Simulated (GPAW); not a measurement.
Entries from a set of simulations; values are calculated unless marked as measured.

## a WS2 monolayer: the S K absorption edge

The cell holds 21 atoms: 7 W and 14 S. Its edges and angles: a = 8.413 Å, b = 8.413 Å, c = 12.740 Å, α = 90.0°, β = 90.0°, γ = 60.0°. It derives from WS2. 21-site supercell of WS2 monolayer, atoms relaxed; then relaxed. Vacuum lies along c.

```
method                                          : X-ray absorption from dipole matrix elements to empty bands, plane-wave PAW PBE (and 2 further levels or steps)
program                                         : GPAW 26.7.0
settings of one run                             : absorber element S, edge K, core hole XCH, cutoff 400 eV, 2×2×1 k-mesh, smearing width 0.04 eV, charge keyword -1 e, hole distance 8.413 Å, k mesh spectrum 3×3×1, empty bands 253, core width tabulated 0.59 eV
cost                                            : 4 runs, 12 min in all on 4 MPI ranks of Arm Neoverse V1, shared host (the runs of this entry)
notes                                           : The mesh is coarse (0.29 Å⁻¹ between points), so small maxima may be mesh ripples.
absorber and edge                               : S K, atom 8 of the ground-state input (counted from 1)
surroundings                                    : 3 W at 2.42 Å (pyramidal)
highest intensity below 16 eV                   : 0.4 eV above the zero, height 3.34
photon energy of the zero, with the added terms : 2467.5 eV (raw 2484.4 eV; uncertain by a few eV)
```

The S K edge of atom 8, with 3 W at 2.42 Å (pyramidal), has its highest intensity of the first 16 eV at 0.4 eV above the zero, near 2468 eV in photon energy (uncertain by a few eV), 3.3 times the mean level of the first 20 eV (Gaussian full width 0.9 eV up to 4 eV, rising linearly to 3.5 eV at 25 eV). At the S K edge of atom 8 polarisation matters most near 0.3 eV, where the curves differ by 2.5 on this scale.

[Logs are printed without paths, hosts, clocks, repeated set-up lines and the standing remarks that a program may print on its own settings, such as how far it seeks lower states.]

[Hosts, paths, dates, database ids (printed as entryN), source tags and the programs' standing remarks are cut or masked in the printed files.]

[Lists of maxima count a maximum above −3 eV only where it reaches 4 % of the highest in the window and stands out from its surroundings by 2 % of it (1.5 % where it reaches 55 %); shoulders and weaker maxima are passed over, and of the rest the first, up to two pre-edge ones and the few strongest are named.]
